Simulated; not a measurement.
# What other settings do to the phonons of CuF (model cell, started as wurtzite)

Wanted: the effect of changed and faulty phonon settings on CuF (model cell, started as wurtzite).

Calculated with an electronic-structure code; DFT PBEsol, scalar-relativistic, plane waves, PAW.

The structure was built from a prototype and need not be the compound's stable phase.

## (1) Set-up

Symmetry: P6_3mc, No. 186, hexagonal system. The conventional cell has a = 2.753 Å, b = 2.753 Å, c = 6.752 Å, α = 90.00°, β = 90.00°, γ = 120.00°. Cu has 4 F at 1.90 to 2.17 Å nearest. Nearest to F lie 4 Cu at 1.90 to 2.17 Å. Farther neighbours and most contacts between anions are not listed.

## (2) Zone-centre response

The cell comes from relaxations at this level that are not shown. The zone centre comes first: it holds the modes that light can see, as far as symmetry allows. No field response is asked, and the gap on the mesh is small against the smearing.

Input file input.yaml:

```yaml
crystal:
  lattice:
    - [2.7533824351, -2.4657e-06, 0.0]
    - [-1.3766890822, 2.384500368, 0.0]
    - [0.0, 0.0, 6.7521585394]
  atoms:
    - { symbol: Cu, position: [0.3333333333, 0.6666666667, 0.047034047] }
    - { symbol: Cu, position: [0.6666666667, 0.3333333333, 0.547034047] }
    - { symbol: F, position: [0.3333333333, 0.6666666667, 0.327965953] }
    - { symbol: F, position: [0.6666666667, 0.3333333333, 0.827965953] }
kpoints:
  mp_grid: { grid: [15, 15, 6] }
hamiltonian:
  xc: pbesol
scf:
  occupations: { method: methfessel_paxton, width: 0.15 }
output:
  eigenvalues: true
phonons:
  method: dfpt
```

Run with:

```
$ dft run input.yaml --threads 4 --pin off --max-ram 7168MiB --backend cpu --events-out ev --progress --plain --runs-dir out
```

Numbers of over 12 decimals in the logs are rounded to 6 here.

The program printed:

```text
Engine: dft, aarch64-unknown-linux-gnu
Pseudopotentials: kind: paw
Pseudopotential: Cu, paw, valence charge 19, recommended cutoff 420 eV (normal), Cu.paw
Pseudopotential: F, paw, valence charge 7, recommended cutoff 420 eV (normal), F.paw
Functional definition: PBEsol
  exchange = pbesol_x
  correlation = pbesol_c
Crystal: 4 atoms, lattice volume = 44.331 Å³
Basis set: ecut = 420 eV, 857 PW (Γ), exchange–correlation on 40×40×96 points (8 copies of the dense FFT grid, shifted against one another)
Bands: 32, of which v1, the nominal top of the filled ones, is band 26 counted from 1 (25 counted from 0)
Symmetry: 12 space group operations
k-points: 368 of 1350 (irreducible under 2 space group operations, time reversal used)
Non-local potential: Cu, projectors of the file, l = 0: 3, l = 1: 2, l = 2: 3, l = 3: 1
Non-local potential: F, projectors of the file, l = 0: 2, l = 1: 2, l = 2: 1
PAW form: soft (Blöchl's): semilocal exchange-correlation on the pseudo side does not see the compensation charge
PAW frozen core: Cu, regenerated for the run's functional, and the local potential with it (the file was generated under x = pbe(κ = 0.804, μ = 0.219515), c = pbe(β = 0.066725))
PAW frozen core: F, regenerated for the run's functional, and the local potential with it (the file was generated under x = pbe(κ = 0.804, μ = 0.219515), c = pbe(β = 0.066725))
PAW one-centre angular grid: Cu, 590 points (default); XC on 64 Gauss nodes
PAW one-centre angular grid: F, 110 points (default); XC on 64 Gauss nodes
Initial density: superposition of atomic densities (neutral atoms: chi_scale 0, normalization atom), corrected by the library's trained network
Initial wavefunctions: pseudopotential atomic-orbital guess
Functional: x = pbesol(κ = 0.804, μ = 0.123457), c = pbesol(β = 0.046)
SCF iter   1: F=—  HF=-14776.290029 eV  |F-HF|=—  |Δ(HF+E_count)|=         —  Δρ=2.26e-2  dr2=1.44e-1  ethr=1.77e-3  ⟨swp⟩=5.0  Hψ=41284  notcnv=0
preconditioner: auto → LDOS  [metal: Δε(μ)=0.063 eV  Ē_g=13.262 eV  σ=0.150 eV  W_gap=0.34  n_scr=24 (ndim 8)  ℏωp=33.5 eV  f_vac=0.035  D(μ)=1.13/eV (n_scr^D=4)  β→1.0]
SCF iter   2: F=—  HF=-14776.439343 eV  |F-HF|=—  |Δ(HF+E_count)|=   1.49e-1  S|Δr|=    0.00e0  Δρ=5.23e-2  dr2=6.66e-1  ethr=2.77e-4  ⟨swp⟩=2.0  Hψ=25873  notcnv=0  defer=623  recentre
SCF iter   3: F=—  HF=-14776.250602 eV  |F-HF|=—  |Δ(HF+E_count)|=   1.89e-1  S|Δr|=    0.00e0  Δρ=4.78e-3  dr2=6.40e-3  ethr=2.77e-4  ⟨swp⟩=2.0  Hψ=22306  notcnv=0  defer=623
SCF iter   4: F=—  HF=-14776.248776 eV  |F-HF|=—  |Δ(HF+E_count)|=   1.83e-3  S|Δr|=    0.00e0  Δρ=1.16e-3  dr2=4.31e-4  ethr=1.23e-5  ⟨swp⟩=2.0  Hψ=18343  notcnv=0  defer=580
SCF iter   5: F=—  HF=-14776.248737 eV  |F-HF|=—  |Δ(HF+E_count)|=   3.90e-5  S|Δr|=    0.00e0  Δρ=2.00e-4  dr2=7.16e-6  ethr=8.28e-7  ⟨swp⟩=2.1  Hψ=14465  notcnv=0  defer=580
SCF iter   6: F=—  HF=-14776.248741 eV  |F-HF|=—  |Δ(HF+E_count)|=   4.05e-6  S|Δr|=    0.00e0  Δρ=1.98e-5  dr2=8.66e-8  ethr=1.38e-8  ⟨swp⟩=2.0  Hψ=16525  notcnv=0  defer=580
SCF iter   7: F=—  HF=-14776.248748 eV  |F-HF|=—  |Δ(HF+E_count)|=   6.51e-6  S|Δr|=    0.00e0  Δρ=6.54e-6  dr2=9.95e-9  ethr=1.67e-10  ⟨swp⟩=2.0  Hψ=17966  notcnv=0  defer=571
SCF iter   8: F=—  HF=-14776.248748 eV  |F-HF|=—  |Δ(HF+E_count)|=  6.97e-10  S|Δr|=    0.00e0  Δρ=2.14e-6  dr2=1.26e-9  ethr=1.91e-11  ⟨swp⟩=2.5  Hψ=18019  notcnv=0  defer=571
SCF iter   9: F=-14776.248748 eV  HF=-14776.248748 eV  |F-HF|=7.28e-12  |Δ(HF+E_count)|=  2.06e-10  S|Δr|=    0.00e0  Δρ=1.24e-7  dr2=2.45e-12  ethr=1.00e-12  ⟨swp⟩=8.8  Hψ=66246  notcnv=0
SCF 1 converged in 9 iterations: F = -14776.248748 eV  dr2 = 2.45e-12
  greatest PAW one-centre occupation: 1.000 electrons in one spin orbital (limit 2), on the Cu atom at site 1 (counted from 0), in its partial waves of l = 0
DFPT response loops at Γ: preconditioner auto → Kerker (q_TF=auto, 2.802 Å⁻¹) (partly filled bands, converged f_vac=0.031); β = 1.00, the filter's whole step (`scf.mixing.beta` (0.50) is not read by the response loops under this deck's `scf.mixing.preconditioner`; to damp them name `kerker` or `kerker_dos`, under which they read `scf.mixing.beta`, and type it under 1.00, their step now; both keys bind the ground state too); Broyden in place of MSR1
SCF converged after 9 iterations
Stability not checked: this state was not tested for a lower state beside it, because cold or Methfessel-Paxton smearing, or corrected tetrahedra, fill the levels in a way that the test cannot read (fill_not_monotonic; see scf.lower_state_search)
Free energy (F): -14776.248748 eV
Harris-Foulkes:  -14776.248748 eV  (|F-HF|=7.28e-12)
Internal energy: -14776.258442 eV  (E = F + TS)
E sigma→0 (E₀):  -14776.251171 eV
Entropy (-TS):   0.009694 eV (2.423 meV/atom)
Fermi energy:    9.997528 eV
Step filling:    the computed levels leave a gap of 0.0807 eV = 0.5 smearing widths at the electron count; against every level under it full and every level over it empty, smearing changes F+E_penalty+E_count by +4.383 meV and its σ→0 estimate by +1.960 meV
--- Per-component energies (eV) ---
  E_band       = -930.486031
  E_kinetic    = 1009.658099
  E_local      = -10379.171922  (includes V_loc(G=0)·N_el)
  E_nonlocal   = 959.681949
  E_hartree    = 4488.493056
  E_xc         = -329.328350
  E_vxc        = -425.785183  (∫ρ·V_xc dr)
  E_paw        = -3662.488026  (= ΣΔE_a)
  E_vpaw       = -1071.859268  (= ΣTr[D̂ρ^β])
  E_aug_tail   = 0.004343  (compensation charges beyond the density's cutoff)
  E_ewald      = -6863.604880
  E_core_change = 0.497290  (= ΣΔE_core)
  E_smearing   = 0.009694  (= −TS)
  E_closure    = -0.000000  (closes the sum)
  Σ components = -14776.248748   (vs F -14776.248748, Δ=0.00e0)
--- Band table (eV; the first three rows and the last of 368) ---
  k-point 0: bands = [... 22 lower, 9.0644, 9.0644, 9.6098, 9.6098, 10.0328, 13.1977, 15.7825, 21.5616, ... 2 higher]
  k-point 1: bands = [... 22 lower, 9.1095, 9.1095, 9.5776, 9.5776, 10.1488, 12.7616, 16.2760, 20.8566, ... 2 higher]
  k-point 2: bands = [... 22 lower, 9.2213, 9.2213, 9.4876, 9.4876, 10.5137, 11.9343, 17.2907, 19.6711, ... 2 higher]
  k-point 367: bands = [... 22 lower, 9.2194, 9.5337, 9.7377, 9.8865, 13.1822, 14.1203, 19.5022, 19.7382, ... 2 higher]
--- Phonons (Γ-DFPT): 4 representative perturbations + reference, on 368 of 1350 k-points (Σ response iterations 14) ---
  k mesh reduced under 2 symmetry operations, with k and −k counted as one. Each operation leaves every solved perturbation unchanged. A smaller set is not used because it would not reduce the number of displacements times k-points to solve
  ASR residual: 1.279e-4 → 0.000e0 eV/Å²; symmetrization residual: 1.135e-4 eV/Å²
  ASR residual per site (eV/Å²): 1.06e-4 1.06e-4 1.28e-4 1.28e-4
  Γ frequencies (cm⁻¹): -55.31 -55.31 -48.91 -48.91 0.00 0.00 0.00 109.24 109.24 269.01 423.42 438.27
  non-analytic LO–TO correction: not included (Born effective charges unavailable; polar crystals: no LO–TO splitting at Γ)
```

Wall time 64 s (4 threads of Arm Neoverse V2, shared host); peak memory 1.8 GiB; 4 min of CPU time.

In the SCF lines HF is the Harris–Foulkes energy and dr2 the Hartree energy of the density residual, in eV; the loop may stop once dr2 is under the threshold and the program's other checks hold. Hψ counts applications of the Hamiltonian.

This run has no spin polarisation, although Cu can carry a moment.

This step gave:

```
volume per atom                                         : 11.08 Å³
gap on the k-mesh                                       : 0.08065 eV
sum-rule residual before enforcement                    : 1.28e-4 eV/Å²
point group                                             : 6mm
highest optical mode at the zone centre (no LO-TO term) : 438.3 cm⁻¹
lowest optical zone-centre mode                         : -55.31 cm⁻¹
```

Patterns of degenerate modes are one choice out of their space. Modes at Γ, with each element's share of the kinetic energy (negative means imaginary):

```csv
mode,frequency (cm⁻¹),symmetry,Cu %,F %
1,-55.3,E1,23,77
2,-55.3,E1,23,77
3,-48.9,E2,97,3
4,-48.9,E2,97,3
5,0.0,acoustic,77,23
6,0.0,acoustic,77,23
7,0.0,acoustic,77,23
8,109.2,E2,3,97
9,109.2,E2,3,97
10,269.0,B1,95,5
11,423.4,A1,23,77
12,438.3,B1,5,95
```

Displacements in mode 2 (-55.3 cm⁻¹), the largest set to 1:
```
Cu1  0.02 -0.30  0.00
Cu2  0.02 -0.30  0.00
F3  -0.07  1.00  0.00
F4  -0.07  1.00  0.00
```

Displacements in mode 4 (-48.9 cm⁻¹), the largest set to 1:
```
Cu1  0.02 -1.00  0.00
Cu2 -0.02  1.00  0.00
F3   0.01 -0.34  0.00
F4  -0.01  0.34  0.00
```

Before it was imposed, the acoustic sum rule was missed by 1.3e-4 eV/Å². Small misses are needed for a sound result but don't prove that mesh and cutoff are converged. The lowest optical mode is imaginary, 55.3i cm⁻¹, so the energy falls along it.

## (3) Response at finite wavevector

The mesh has a single point along some directions, so zone-edge points there are not solved. Linear response on a 3×3×1 q mesh gives force constants as far as a supercell of that size would.

input.yaml, as its differences from that of step 2:

```diff
@@ -20 +20,9 @@
   method: dfpt
+  qmesh: [3, 3, 1]
+  temperatures: { t_max: 1000, t_step: 50 }
+  qpath:
+    path:
+      - [[0.0, 0.0, 0.0], [0.5, 0.0, 0.0], [0.33333333, 0.33333333, 0.0], [0.0, 0.0, 0.0], [0.0, 0.0, 0.5], [0.5, 0.0, 0.5], [0.33333333, 0.33333333, 0.5], [0.0, 0.0, 0.5]]
+      - [[0.5, 0.0, 0.5], [0.5, 0.0, 0.0]]
+      - [[0.33333333, 0.33333333, 0.5], [0.33333333, 0.33333333, 0.0]]
+    npoints: 10
```

The program printed:

```text
[...]
Crystal: 4 atoms, lattice volume = 44.331 Å³
Basis set: ecut = 420 eV, 857 PW (Γ), exchange–correlation on 40×40×96 points (8 copies of the dense FFT grid, shifted against one another)
Bands: 32, of which v1, the nominal top of the filled ones, is band 26 counted from 1 (25 counted from 0)
Symmetry: 12 space group operations
k-points: 108 of 1350 (time reversal used)
[...]
SCF iter   1: F=—  HF=-14776.290032 eV  |F-HF|=—  |Δ(HF+E_count)|=         —  Δρ=2.26e-2  dr2=1.44e-1  ethr=1.77e-3  ⟨swp⟩=5.0  Hψ=12143  notcnv=0
[...]
SCF iter   9: F=-14776.248748 eV  HF=-14776.248748 eV  |F-HF|=0.00e0  |Δ(HF+E_count)|=  2.09e-10  S|Δr|=    0.00e0  Δρ=1.24e-7  dr2=2.46e-12  ethr=1.00e-12  ⟨swp⟩=8.8  Hψ=19443  notcnv=0
SCF 1 converged in 9 iterations: F = -14776.248748 eV  dr2 = 2.46e-12
[...]
NSCF: frozen V_eff on 108 k-points
WARN: eigensolver did not converge (k=0): 1 band(s) unlocked after 20 sweeps at ethr=1.59e-12 eV (storage-precision floor; scheduled 1.00e-12 eV) (lowest unlocked band 31, counted from 0; max residual 9.79e-5 eV among the unlocked bands, 9.79e-5 eV over every band; other slots of this pass that fall short are told together in one closing line; warning suppressed until the next SCF loop or pass starts)
WARN: eigensolver did not converge in 4 slots of this pass, the one above among them; of largest residual over every band (k=1): 1 band(s) unlocked (lowest unlocked band 31, counted from 0; max residual 1.09e-2 eV among the unlocked bands, 1.09e-2 eV over every band); of lowest unlocked band (k=0): band 31
[...]
DFPT response loops at q = (0, 0, 0) (fractional): preconditioner auto → Kerker (q_TF=auto, 2.802 Å⁻¹) (partly filled bands, converged f_vac=0.031); β = 1.00, the filter's whole step (`scf.mixing.beta` (0.50) is not read by the response loops under this deck's `scf.mixing.preconditioner`; to damp them name `kerker` or `kerker_dos`, under which they read `scf.mixing.beta`, and type it under 1.00, their step now; both keys bind the ground state too); Broyden in place of MSR1
[...]
SCF converged after 9 iterations
[...]
Free energy (F): -14776.248748 eV
[...]
Internal energy: -14776.258442 eV  (E = F + TS)
E sigma→0 (E₀):  -14776.251171 eV
Entropy (-TS):   0.009694 eV (2.423 meV/atom)
Fermi energy:    9.997528 eV
[...]
--- Band table (eV; the first three rows and the last of 108) ---
  k-point 0: bands = [... 22 lower, 9.0644, 9.0644, 9.6098, 9.6098, 10.0328, 13.1977, 15.7825, 21.5616, ... 2 higher]
  k-point 1: bands = [... 22 lower, 9.1095, 9.1095, 9.5776, 9.5776, 10.1488, 12.7616, 16.2760, 20.8566, ... 2 higher]
  k-point 2: bands = [... 22 lower, 9.2213, 9.2213, 9.4876, 9.4876, 10.5137, 11.9343, 17.2907, 19.6711, ... 2 higher]
  k-point 107: bands = [... 22 lower, 9.1875, 9.1875, 9.8088, 9.8088, 16.4097, 16.4097, 17.0373, 17.0373, ... 2 higher]
--- Phonons (Γ-DFPT): 4 representative perturbations + reference (Σ response iterations 14) ---
  ASR residual: 1.286e-4 → 0.000e0 eV/Å²; symmetrization residual: 2.293e-6 eV/Å²
  ASR residual per site (eV/Å²): 1.08e-4 1.08e-4 1.29e-4 1.29e-4
[...]
--- Phonons (arbitrary-q DFPT): 3 irreducible q on the 3×3×1 mesh ---
  q = [0.0000, 0.0000, 0.0000] (star 1, of the zone-centre solve; hermiticity 3.29e-7, symmetrization 5.97e-8): -55.31 -55.31 -48.91 -48.91 -0.00 0.00 0.00 109.24 109.24 269.01 423.42 438.27
  q = [0.0000, 0.3333, 0.0000] (star 6, 12 solved perturbations in 13680 linear systems a pass and spin channel, the states on 1350 of 1350 k-point pairs; hermiticity 4.13e-7, symmetrization 8.31e-7): 14.48 30.53 35.71 62.94 101.68 109.37 171.69 213.27 251.71 277.37 384.10 401.02
[...]
sum rule: each row above includes the acoustic sum rule's correction from the zone centre's row sums; it moved no ω² by more than (1.36 cm⁻¹)²
  mesh force constants: q→R imaginary residual 0.00e0; ASR residual 1.286e-4 → 0.000e0 eV/Å²; symmetrization residual 3.553e-15 eV/Å²
  interpolated dispersion: 93 rows × 12 modes
  density of states and harmonic sums: on the 27×27×9 q-mesh, interpolated from the force constants of a 3×3×1 supercell (no non-analytic term)
  largest difference from the sums on the solved wave vectors: F 2.22e-2 eV, S 5.32e-5 and C_V 2.08e-5 eV/K
  zero-point energy: 0.128775 eV/cell   skipped modes (ω ≤ 0): 257, of them read as no rigid motion or as one in doubt: 254 (5.368e-1 modes/cell left out, lowest -55.31 cm⁻¹)   left out of the sums: 4.48e-2 of the cell's modes: C_V's classical limit lies that fraction below 3 k_B per atom; for a crystal, a wire or a layer, F and S can be off by more, and a phonons.interpolated_qmesh denser along its periods is the remedy for the sampling
```

Wall time 12 min (4 threads); peak memory 4.1 GiB.

Numbers from this step:

```
sum-rule residual before enforcement                          : 1.29e-4 eV/Å²
lowest mode on the q mesh (acoustic modes at Γ apart)         : -55.31 cm⁻¹
highest frequency at a solved wavevector (no LO-TO term at Γ) : 438.3 cm⁻¹
```

Frequencies (cm⁻¹) solved at each irreducible wavevector; negative means imaginary. Frequencies by wavevector, by row:

```csv
q in reciprocal lattice units,star,mode 1,mode 2,mode 3,mode 4,mode 10,mode 11,mode 12
0 0 0,1,-55.3,-55.3,-48.9,-48.9,269,423.4,438.3
0 0.3333 0,6,14.5,30.5,35.7,62.9,277.4,384.1,401
0.3333 0.3333 0,2,49.9,64.6,64.6,66.6,265.2,377,377
```

Symmetry leaves 3 wavevectors to solve. The lowest mode among them, the acoustic zeros apart, lies at Γ and is imaginary, 55.3i cm⁻¹, so the energy falls along it.

(Continued in part 2 of 2.)

[Logs are printed without paths, hosts, clocks, repeated set-up lines and the standing remarks that a program may print on its own settings, such as how far it seeks lower states.]

[Hosts, paths, dates, database ids (printed as entryN), source tags and the programs' standing remarks are cut or masked in the printed files.]
